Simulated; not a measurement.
# An H-terminated Ge(111) film of 18 planes: surface electronic structure, part 3 of 3

How far below the vacuum do the levels of an H-terminated Ge(111) film of 18 planes lie, and where along the normal do they sit?

DFT, PBEsol, plane-wave PAW, scalar-relativistic; PAW set soft_1.

So far: Set-up; Relaxing the atoms; Bands by layer.

### Step 3. Bands by layer (continued)

Shapes are the site's partial DOS without matrix elements, which overweights lines from ligand s bands. Table of intensity by emission energy less the core level's binding energy, zero at the valence-band maximum; read off at these points; values in % of the unpolarised maximum:

| emission energy less the core level's binding energy (eV) | Ge K-beta valence | Ge K-beta valence, E along x | Ge K-beta valence, E along y | Ge K-beta valence, E along z | Ge L3-N1 |
| --- | --- | --- | --- | --- | --- |
| -26.0 | 0.923 | 0.929 | 0.929 | 0.912 | 0.973 |
| -25.0 | 1.12 | 1.13 | 1.13 | 1.11 | 1.29 |
| -24.0 | 1.17 | 1.17 | 1.17 | 1.15 | 1.34 |
| -23.0 | 1.09 | 1.10 | 1.10 | 1.08 | 1.25 |
| -22.0 | 1.06 | 1.07 | 1.07 | 1.05 | 1.29 |
| -21.0 | 1.11 | 1.11 | 1.11 | 1.10 | 1.46 |
| -20.0 | 1.22 | 1.22 | 1.22 | 1.21 | 1.72 |
| -19.0 | 1.39 | 1.39 | 1.39 | 1.38 | 2.11 |
| -18.0 | 1.62 | 1.63 | 1.63 | 1.61 | 2.68 |
| -17.0 | 1.95 | 1.96 | 1.96 | 1.94 | 3.55 |
| -16.0 | 2.43 | 2.45 | 2.45 | 2.40 | 4.98 |
| -15.0 | 3.17 | 3.20 | 3.20 | 3.12 | 7.62 |
| -14.0 | 4.42 | 4.46 | 4.46 | 4.32 | 13.4 |
| -13.0 | 6.69 | 6.78 | 6.78 | 6.50 | 29.0 |
| -12.0 | 10.5 | 10.7 | 10.7 | 10.1 | 60.0 |
| -11.0 | 15.0 | 15.3 | 15.3 | 14.4 | 91.9 |
| -10.0 | 18.3 | 18.7 | 18.7 | 17.6 | 96.8 |
| -9.0 | 21.0 | 21.2 | 21.2 | 20.6 | 76.7 |
| -8.0 | 26.3 | 26.1 | 26.1 | 26.6 | 78.2 |
| -7.0 | 30.8 | 30.2 | 30.2 | 31.9 | 72.6 |
| -6.0 | 34.7 | 33.9 | 33.9 | 36.4 | 47.6 |
| -5.0 | 49.4 | 48.0 | 48.0 | 52.3 | 31.7 |
| -4.0 | 77.7 | 76.1 | 76.1 | 80.9 | 24.0 |
| -3.0 | 98.3 | 97.7 | 97.7 | 99.4 | 21.3 |
| -2.7 | 99.9 | 99.6 | 99.6 | 101 | 19.1 |
| -2.6 | 99.9 | 99.6 | 99.6 | 100 | 18.3 |
| -2.0 | 93.2 | 93.3 | 93.3 | 93.0 | 12.7 |
| -1.0 | 64.6 | 65.9 | 65.9 | 62.2 | 6.20 |
| 0.0 | 34.4 | 35.8 | 35.8 | 31.6 | 3.52 |
| 1.0 | 17.3 | 17.9 | 17.9 | 16.1 | 2.33 |

Sums over each group's atoms; left-over states aren't shared out by site. Site centres, by row:

| group | element | shell | occupied states | centre of occupied part (eV) | centre up to the window's top (eV) |
| --- | --- | --- | --- | --- | --- |
| layer 1 | H | 1s | 0.992 | -5.276 | -3.857 |
| layer 2 | Ge | 4s | 1.336 | -9.154 | -6.764 |
| layer 2 | Ge | 4p | 2.617 | -4.057 | -2.612 |
| layer 2 | Ge | 3d | 9.989 | -24.58 | -24.57 |
| layer 3 | Ge | 4s | 1.362 | -8.937 | -6.501 |
| layer 3 | Ge | 4p | 2.623 | -4.035 | -2.306 |
| layer 3 | Ge | 3d | 9.991 | -24.6 | -24.59 |
| middle | Ge | 4s | 2.756 | -8.822 | -6.529 |
| middle | Ge | 4p | 5.211 | -4.051 | -2.356 |
| middle | Ge | 3d | 19.98 | -24.62 | -24.62 |
| other layers | Ge | 4s | 19.22 | -8.856 | -6.529 |
| other layers | Ge | 4p | 36.53 | -4.042 | -2.374 |
| other layers | Ge | 3d | 139.9 | -24.61 | -24.61 |
| other layers | H | 1s | 0.992 | -5.276 | -3.857 |

Recipe: projected DOS times atomic cross section and asymmetry factor (linear light, 10° from the polarisation), occupied states only, Fermi edge at 300 K, a Lorentzian width of 0.1 eV growing by 0.08 eV per eV of binding energy, and a resolution of 0.45 eV. Each atom is damped by exp[−depth/(λ cos θ)], θ = 75° from the normal, λ from the universal curve. Curves are cut 10 eV under the photon energy, above any shell that the free atom's threshold puts out of reach, or at the lower edge of the window: 11.2 eV at 21.2 eV, 26.7 eV at 60 eV, 26.7 eV at 1486.7 eV, 26.7 eV at 5414.7 eV and 26.7 eV at 8047.8 eV. Matrix elements of the solid and inelastic losses aren't modelled, nor non-dipole terms, which matter above 3 keV.

Share of each shell in the spectrum's area (%), by photon energy:

| shell | 21.2 eV | 60 eV | 1486.7 eV | 5414.7 eV | 8047.8 eV |
| --- | --- | --- | --- | --- | --- |
| H 1s | 43.4 | 13.8 | 0.0 | 0.0 | 0.0 |
| Ge 4s | 0.0 | 6.2 | 7.1 | 42.4 | 59.6 |
| Ge 4p | 56.6 | 1.1 | 5.7 | 13.0 | 12.4 |
| Ge 3d | 0.0 | 78.8 | 87.2 | 44.7 | 28.0 |

Regions along c: top from 33.5 to 41.0 Å, middle from 18.5 to 25.6 Å.

States with weight above 0.08 nearest the zero at K of the zone, within the window kept, -7.9 to 3.7 eV (levels that the program groups as degenerate share a row):

| E (eV) | weight, total | weight, top | weight, middle |
| --- | --- | --- | --- |
| -2.76 | 2.00 | 0.17 | 0.72 |
| -2.66 | 1.00 | 0.01 | 0.28 |
| -2.55 | 2.00 | 0.27 | 0.07 |
| -2.38 | 1.00 | 0.01 | 0.32 |
| -2.35 | 2.00 | 0.12 | 0.75 |
| 1.59 | 1.00 | 0.03 | 0.39 |
| 1.59 | 2.00 | 0.10 | 0.67 |
| 2.08 | 2.00 | 0.27 | 0.15 |
| 2.12 | 1.00 | 0.08 | 0.14 |
| 2.73 | 2.00 | 0.32 | 0.52 |

States with weight above 0.08 nearest the zero at Γ of the zone, within the window kept, -7.9 to 3.7 eV (levels that the program groups as degenerate share a row):

| E (eV) | weight, total | weight, top | weight, middle |
| --- | --- | --- | --- |
| -0.58 | 2.00 | 0.36 | 0.51 |
| -0.49 | 1.00 | 0.14 | 0.24 |
| -0.35 | 2.00 | 0.31 | 0.56 |
| -0.15 | 2.00 | 0.20 | 0.20 |
| 0.00 | 2.00 | 0.07 | 0.80 |
| 0.19 | 1.00 | 0.03 | 0.44 |
| 0.25 | 1.00 | 0.08 | 0.08 |
| 0.32 | 1.00 | 0.23 | 0.25 |
| 0.37 | 1.00 | 0.05 | 0.30 |
| 0.49 | 1.00 | 0.19 | 0.23 |

The largest force component on a free atom is 0.005 eV/Å, so the atoms are at rest for these settings too.

### Step 4. Results

| Item | Value |
| --- | --- |
| ionisation potential | 4.21 eV |
| electron affinity (Kohn–Sham) | 4.02 eV |

**Reading.** The valence top of an H-terminated Ge(111) film of 18 planes lies 4.21 eV below the vacuum and the lowest empty level 4.02 eV. Only the strongest levels a point were stored, too few to count surface states. At 21.2 eV the valence spectrum has its highest listed peaks within 10.8 eV at 2.6 eV (Ge 4p), 4.1 eV (H 1s) and 7.3 eV (H 1s). At 1486.7 eV the valence spectrum has its highest listed peaks within 13 eV at 2.6 eV (Ge 4p), 7.5 eV (Ge 4s) and 10.4 eV (Ge 4s), and the deeper Ge 3d line at 24.6 eV is higher still (without the spin–orbit splitting that a measurement shows). The shell named is the one with most of the intensity, cross sections included, not always the one with most states there. In the main run, from 1486.7 eV towards hard X-rays the Ge 4s share grows by 53 points, as its cross section falls more slowly with photon energy than those of the shells it gains on. Semilocal functionals put filled localised shells such as Ge 3d too near the top of the filled states. The affinity uses the Kohn–Sham gap, which is too small, so the true affinity is lower and the true ionisation potential usually higher.

Measured cost of the runs behind these results (PBEsol, Ge9H, 20 atoms, k-mesh 6×6×1, cutoff 420 eV), all on 4 threads of Intel Xeon Platinum 8375C at 2.90GHz (Ice Lake), shared host:

| run | wall time |
| --- | --- |
| relaxation of atoms | 24 s |
| SCF, states at listed k-points and DOS | 43 s |

[Hosts, paths, dates, database ids (printed as entryN), source tags and the programs' standing remarks are cut or masked in the printed files.]

[Maps of the electrostatic potential energy from the program leave out the sawtooth potential of an applied field or a dipole correction, so their vacuum need not be flat; work functions include it.]
